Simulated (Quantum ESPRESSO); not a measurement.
# H-GeGe-H chair, 1 layer: a series in biaxial strain, part 2 of 7

Aim: how the results for H-GeGe-H chair, 1 layer change with biaxial strain.

Quantum ESPRESSO 7.5; plane-wave DFT, PBE, GBRV ultrasoft pseudopotentials.

So far. Step 2 (Variable-cell relaxation of the reference):  The last row is no step: it is a fresh SCF in the final cell with a new plane-wave basis, -2 meV from the row before.

### Step 3. Relaxing the ions, -4 %

m0.relax.in reads:

```
&control
  prefix = 'm0.relax'
  outdir = './out'
  pseudo_dir = './pseudo'
  nstep = 40
  forc_conv_thr = 0.0003
  calculation = 'relax'
  tstress = .true.
/
&system
  ibrav = 0
  nat = 4
  ntyp = 2
  ecutwfc = 50
  ecutrho = 250
  occupations = 'smearing'
  smearing = 'fd'
  degauss = 0.002
/
&electrons
  conv_thr = 1e-09
  mixing_beta = 0.4
  electron_maxstep = 120
  mixing_mode = 'plain'
/
&ions
/
ATOMIC_SPECIES
  H   1.0080  h_pbe_v1.4.uspp.F.UPF
  Ge  72.6300  ge_pbe_v1.4.uspp.F.UPF
CELL_PARAMETERS angstrom
  3.90340348992000 0.00000000000000 0.00000000000000
  -1.95170174496000 3.38044658400000 0.00000000000000
  0.00000000000000 0.00000000000000 18.82000000000000
ATOMIC_POSITIONS crystal
  H   0.666666666700 0.333333333300 0.398011510800
  Ge  0.666666666700 0.333333333300 0.480455740500
  Ge  0.333333333300 0.666666666700 0.519544259500
  H   0.333333333300 0.666666666700 0.601988489200
K_POINTS automatic
  12 12 1 0 0 0
```

Run with:

```sh
$ OMP_NUM_THREADS=1 mpirun -n 4 pw.x -nk 4 -in m0.relax.in > m0.relax.out
```

What it wrote:

```text
[banner, memory and clock lines left out]
Program PWSCF v.7.5 starts
[citation notice left out]

[...]
Message from routine setup:
[...]
bravais-lattice index     =            0
     lattice parameter (alat)  =       7.3764  a.u.
     unit-cell volume          =    1675.8446 (a.u.)^3
     number of atoms/cell      =            4
     number of atomic types    =            2
     number of electrons       =        30.00
     number of Kohn-Sham states=           19
     kinetic-energy cutoff     =      50.0000  Ry
     charge density cutoff     =     250.0000  Ry
     scf convergence threshold =      1.0E-09
     mixing beta               =       0.4000
     number of iterations used =            8  plain     mixing
     energy convergence thresh.=      1.0E-04
     force convergence thresh. =      3.0E-04
     Exchange-correlation=  SLA  PW   PBX  PBC
                           (   1   4   3   4   0   0   0)
     nstep                     =           40

[...]
PseudoPot. # 1 for H  read from file:
     ./pseudo/h_pbe_v1.4.uspp.F.UPF
     Pseudo is Ultrasoft, Zval =  1.0
     Generated by new atomic code, or converted to UPF format
     Using radial grid of  615 points,  2 beta functions with:
                l(1) =   0
                l(2) =   0
     Q(r) pseudized with  8 coefficients,  rinner =    0.700

     PseudoPot. # 2 for Ge read from file:
     ./pseudo/ge_pbe_v1.4.uspp.F.UPF
     Pseudo is Ultrasoft + core correction, Zval = 14.0
     Generated by new atomic code, or converted to UPF format
     Using radial grid of  873 points,  6 beta functions with:
                l(1) =   0
                l(2) =   0
                l(3) =   1
                l(4) =   1
                l(5) =   2
                l(6) =   2
     Q(r) pseudized with  8 coefficients,  rinner =    1.400   1.400   1.400
                                                       1.400   1.400

     atomic species   valence    mass     pseudopotential
     H                 1.00     1.00800     H ( 1.00)
     Ge               14.00    72.63000     Ge( 1.00)

     12 Sym. Ops., with inversion, found

[...]
number of k points=    19  Fermi-Dirac smearing, width (Ry)=  0.0020
[...]
Dense  grid:   111845 G-vectors     FFT dimensions: (  40,  40, 180)

     Smooth grid:    80105 G-vectors     FFT dimensions: (  36,  36, 162)

     Initial potential from superposition of free atoms

     starting charge      29.9982, renormalised to      30.0000

     negative rho (up, down):  2.012E-04 0.000E+00
     Starting wfcs are   20 randomized atomic wfcs

     per-process dynamical memory:    82.8 Mb

     Self-consistent Calculation

     iteration #  1     ecut=    50.00 Ry     beta= 0.40
     Davidson diagonalization with overlap
     ethr =  1.00E-02,  avg # of iterations =  3.5

     Threshold (ethr) on eigenvalues was too large:
     Diagonalizing with lowered threshold

     Davidson diagonalization with overlap
     ethr =  4.32E-04,  avg # of iterations =  1.3

     negative rho (up, down):  2.764E-04 0.000E+00

     total energy              =    -429.60451184 Ry
     estimated scf accuracy    <       0.13350990 Ry

     iteration #  2     ecut=    50.00 Ry     beta= 0.40
[...]
negative rho (up, down):  3.615E-04 0.000E+00

[...]
total energy              =    -429.59422993 Ry
     estimated scf accuracy    <       0.03426990 Ry

     iteration #  3     ecut=    50.00 Ry     beta= 0.40
[...]
negative rho (up, down):  3.774E-04 0.000E+00

[...]
total energy              =    -429.59708413 Ry
     estimated scf accuracy    <       0.00031577 Ry

     iteration #  4     ecut=    50.00 Ry     beta= 0.40
[...]
negative rho (up, down):  3.905E-04 0.000E+00

[...]
total energy              =    -429.59712578 Ry
     estimated scf accuracy    <       0.00006106 Ry

     iteration #  5     ecut=    50.00 Ry     beta= 0.40
[...]
negative rho (up, down):  3.977E-04 0.000E+00

[...]
total energy              =    -429.59713153 Ry
     estimated scf accuracy    <       0.00000315 Ry

     iteration #  6     ecut=    50.00 Ry     beta= 0.40
[...]
negative rho (up, down):  4.025E-04 0.000E+00

[...]
total energy              =    -429.59713224 Ry
     estimated scf accuracy    <       0.00000077 Ry

     iteration #  7     ecut=    50.00 Ry     beta= 0.40
[...]
negative rho (up, down):  4.057E-04 0.000E+00

[...]
total energy              =    -429.59713244 Ry
     estimated scf accuracy    <       0.00000009 Ry

     iteration #  8     ecut=    50.00 Ry     beta= 0.40
[...]
negative rho (up, down):  4.077E-04 0.000E+00

[...]
total energy              =    -429.59713246 Ry
     estimated scf accuracy    <          7.6E-09 Ry

     iteration #  9     ecut=    50.00 Ry     beta= 0.40
[...]
negative rho (up, down):  4.089E-04 0.000E+00

[...]
total energy              =    -429.59713247 Ry
     estimated scf accuracy    <          4.9E-09 Ry

     iteration # 10     ecut=    50.00 Ry     beta= 0.40
[...]
negative rho (up, down):  4.108E-04 0.000E+00

[...]
End of self-consistent calculation

          k = 0.0000 0.0000 0.0000 ( 10023 PWs)   bands (ev):

   -26.4645 -26.4645 -26.3790 -26.3790 -26.3368 -26.2863 -26.1527 -26.1527
   -26.1296 -26.1296 -14.0464  -8.7416  -5.0021  -2.3094  -2.3094  -0.6686
     1.1707   1.9917   1.9917

          k = 0.0000 0.0962 0.0000 ( 10043 PWs)   bands (ev):

   -26.4687 -26.4674 -26.3753 -26.3720 -26.3380 -26.2838 -26.1612 -26.1604
   -26.1241 -26.1225 -13.9669  -8.7308  -5.0016  -3.1888  -2.4919   0.0832
     1.2466   1.6902   2.0801

[...]
the Fermi energy is    -1.6501 ev

!    total energy              =    -429.59713247 Ry
     estimated scf accuracy    <          4.6E-10 Ry
     smearing contrib. (-TS)   =      -0.00000000 Ry
     internal energy E=F+TS    =    -429.59713247 Ry

     The total energy is F=E-TS. E is the sum of the following terms:
     one-electron contribution =   -1332.93800826 Ry
     hartree contribution      =     682.39924435 Ry
     xc contribution           =    -118.04042554 Ry
     ewald contribution        =     338.98205699 Ry

     convergence has been achieved in  10 iterations

     negative rho (up, down):  4.108E-04 0.000E+00

     Forces acting on atoms (cartesian axes, Ry/au):

     atom    1 type  1   force =     0.00000000    0.00000000    0.00128444
     atom    2 type  2   force =    -0.00000000   -0.00000000   -0.02146022
     atom    3 type  2   force =     0.00000000   -0.00000000    0.02146022
     atom    4 type  1   force =     0.00000000    0.00000000   -0.00128444

     Total force =     0.030404     Total SCF correction =     0.000134

     Computing stress (Cartesian axis) and pressure

     negative rho (up, down):  4.108E-04 0.000E+00
          total   stress  (Ry/bohr**3)                   (kbar)     P=       12.52
   0.00012231  -0.00000000   0.00000000           17.99       -0.00        0.00
  -0.00000000   0.00012231  -0.00000000           -0.00       17.99       -0.00
   0.00000000  -0.00000000   0.00001066            0.00       -0.00        1.57

     BFGS Geometry Optimization
     Energy error            =      9.2E-04 Ry
     Gradient error          =      2.1E-02 Ry/Bohr

     number of scf cycles    =   1
     number of bfgs steps    =   0

     energy             new  =    -429.5971324672 Ry

     new trust radius        =       0.0214602202 bohr
     new conv_thr            =       0.0000000010 Ry

ATOMIC_POSITIONS (crystal)
H                0.6666666667        0.3333333333        0.3980476266
Ge               0.6666666667        0.3333333333        0.4798523261
Ge               0.3333333333        0.6666666667        0.5201476739
H                0.3333333333        0.6666666667        0.6019523734

[...]
NEW-OLD atomic charge density approx. for the potential

     negative rho (up, down):  4.061E-04 0.000E+00

     per-process dynamical memory:    89.2 Mb

[...]
!    total energy              =    -429.59778003 Ry
[...]
Total force =     0.014709     Total SCF correction =     0.000090
[...]
number of bfgs steps    =   1
[...]
energy             new  =    -429.5977800322 Ry
[...]
new trust radius        =       0.0193614127 bohr
[...]
!    total energy              =    -429.59807220 Ry
[...]
Total force =     0.011720     Total SCF correction =     0.000012
[...]
number of bfgs steps    =   2
[...]
energy             new  =    -429.5980722001 Ry
[...]
new trust radius        =       0.0156592410 bohr
[...]
!    total energy              =    -429.59827470 Ry
[...]
Total force =     0.011355     Total SCF correction =     0.000042
[...]
number of bfgs steps    =   3
[...]
energy             new  =    -429.5982746964 Ry
[...]
new trust radius        =       0.0172251651 bohr
[...]
!    total energy              =    -429.59841989 Ry
[...]
Total force =     0.007838     Total SCF correction =     0.000015
[...]
number of bfgs steps    =   4
[...]
energy             new  =    -429.5984198884 Ry
[...]
new trust radius        =       0.0162132645 bohr
[...]
!    total energy              =    -429.59848259 Ry
[...]
Total force =     0.001795     Total SCF correction =     0.000010
[...]
number of bfgs steps    =   5
[...]
energy             new  =    -429.5984825870 Ry
[...]
new trust radius        =       0.0011448195 bohr
[...]
Self-consistent Calculation

     iteration #  1     ecut=    50.00 Ry     beta= 0.40
     Davidson diagonalization with overlap
     ethr =  1.00E-06,  avg # of iterations =  2.0

     Threshold (ethr) on eigenvalues was too large:
     Diagonalizing with lowered threshold

     Davidson diagonalization with overlap
     ethr =  5.50E-10,  avg # of iterations =  3.0

     negative rho (up, down):  4.050E-04 0.000E+00

     total energy              =    -429.59848462 Ry
     estimated scf accuracy    <       0.00000016 Ry

[...]
iteration #  6     ecut=    50.00 Ry     beta= 0.40
[...]
negative rho (up, down):  4.050E-04 0.000E+00

[...]
End of self-consistent calculation

          k = 0.0000 0.0000 0.0000 ( 10023 PWs)   bands (ev):

   -26.3632 -26.3632 -26.2779 -26.2779 -26.2280 -26.2098 -26.0650 -26.0650
   -26.0337 -26.0337 -13.8592  -8.8037  -5.1198  -2.0847  -2.0847  -0.4280
     1.1210   2.0904   2.0904

          k = 0.0000 0.0962 0.0000 ( 10043 PWs)   bands (ev):

   -26.3662 -26.3648 -26.2751 -26.2718 -26.2292 -26.2070 -26.0714 -26.0705
   -26.0311 -26.0291 -13.7801  -8.7917  -5.1168  -2.9603  -2.2675   0.3067
     1.1998   1.7241   2.1168

[...]
the Fermi energy is    -1.3026 ev

!    total energy              =    -429.59848463 Ry
     estimated scf accuracy    <          3.8E-13 Ry
     smearing contrib. (-TS)   =      -0.00000000 Ry
     internal energy E=F+TS    =    -429.59848463 Ry

     The total energy is F=E-TS. E is the sum of the following terms:
     one-electron contribution =   -1325.30806210 Ry
     hartree contribution      =     678.67724786 Ry
     xc contribution           =    -118.02096781 Ry
     ewald contribution        =     335.05329742 Ry

     convergence has been achieved in   6 iterations

     negative rho (up, down):  4.050E-04 0.000E+00

     Forces acting on atoms (cartesian axes, Ry/au):

     atom    1 type  1   force =     0.00000000    0.00000000   -0.00006953
     atom    2 type  2   force =     0.00000000    0.00000000    0.00024091
     atom    3 type  2   force =    -0.00000000   -0.00000000   -0.00024091
     atom    4 type  1   force =     0.00000000    0.00000000    0.00006953

     Total force =     0.000355     Total SCF correction =     0.000003

     Computing stress (Cartesian axis) and pressure

     negative rho (up, down):  4.050E-04 0.000E+00
          total   stress  (Ry/bohr**3)                   (kbar)     P=        9.73
   0.00009973   0.00000000   0.00000000           14.67        0.00        0.00
   0.00000000   0.00009973   0.00000000            0.00       14.67        0.00
   0.00000000   0.00000000  -0.00000111            0.00        0.00       -0.16

     Energy error            =      2.0E-06 Ry
     Gradient error          =      2.4E-04 Ry/Bohr

     bfgs converged in   7 scf cycles and   6 bfgs steps
     (criteria: energy <  1.0E-04 Ry, force <  3.0E-04 Ry/Bohr)

     End of BFGS Geometry Optimization

     Final energy             =    -429.5984846255 Ry

     File ./out/m0.relax.bfgs deleted, as requested
Begin final coordinates

ATOMIC_POSITIONS (crystal)
H                0.6666666667        0.3333333333        0.3964074298
Ge               0.6666666667        0.3333333333        0.4785823539
Ge               0.3333333333        0.6666666667        0.5214176461
H                0.3333333333        0.6666666667        0.6035925702
End final coordinates

[...]
```

Elapsed: 2.1 min, on 4 MPI ranks of Arm Neoverse V1, shared host; peak memory 0.76 GiB.

The steps of the relaxation:

| step | energy less that of the first step (eV) | largest force (eV/Å) |
| --- | --- | --- |
| 1 | 0.0000 | 0.5518 |
| 2 | -0.0088 | 0.2309 |
| 3 | -0.0128 | 0.2130 |
| 4 | -0.0155 | 0.1890 |
| 5 | -0.0175 | 0.1144 |
| 6 | -0.0184 | 0.0285 |
| 7 | -0.0184 | 0.0062 |

The atoms that moved most (Å):

| atom | dx | dy | dz | length |
| --- | --- | --- | --- | --- |
| Ge2 | 0.000 | 0.000 | -0.035 | 0.035 |
| Ge3 | 0.000 | 0.000 | 0.035 | 0.035 |
| H4 | 0.000 | 0.000 | 0.030 | 0.030 |
| H1 | 0.000 | 0.000 | -0.030 | 0.030 |

The relaxation lowers the energy by 5 meV an atom.

Numbers from this step:

```
free energy  : -5844.9851 eV
Fermi energy : -1.303 eV
```

(Part 2 of 7 ends here.)

[Logs are printed without paths, hosts, clocks, repeated set-up lines and the standing remarks that a program may print on its own settings, such as how far it seeks lower states.]

[Hosts, paths, dates, database ids (printed as entryN), source tags and the programs' standing remarks are cut or masked in the printed files.]

[Maps of the electrostatic potential energy from the unnamed code leave out the sawtooth potential of an applied field or a dipole correction, so their vacuum need not be flat; planar profiles and work functions include it.]
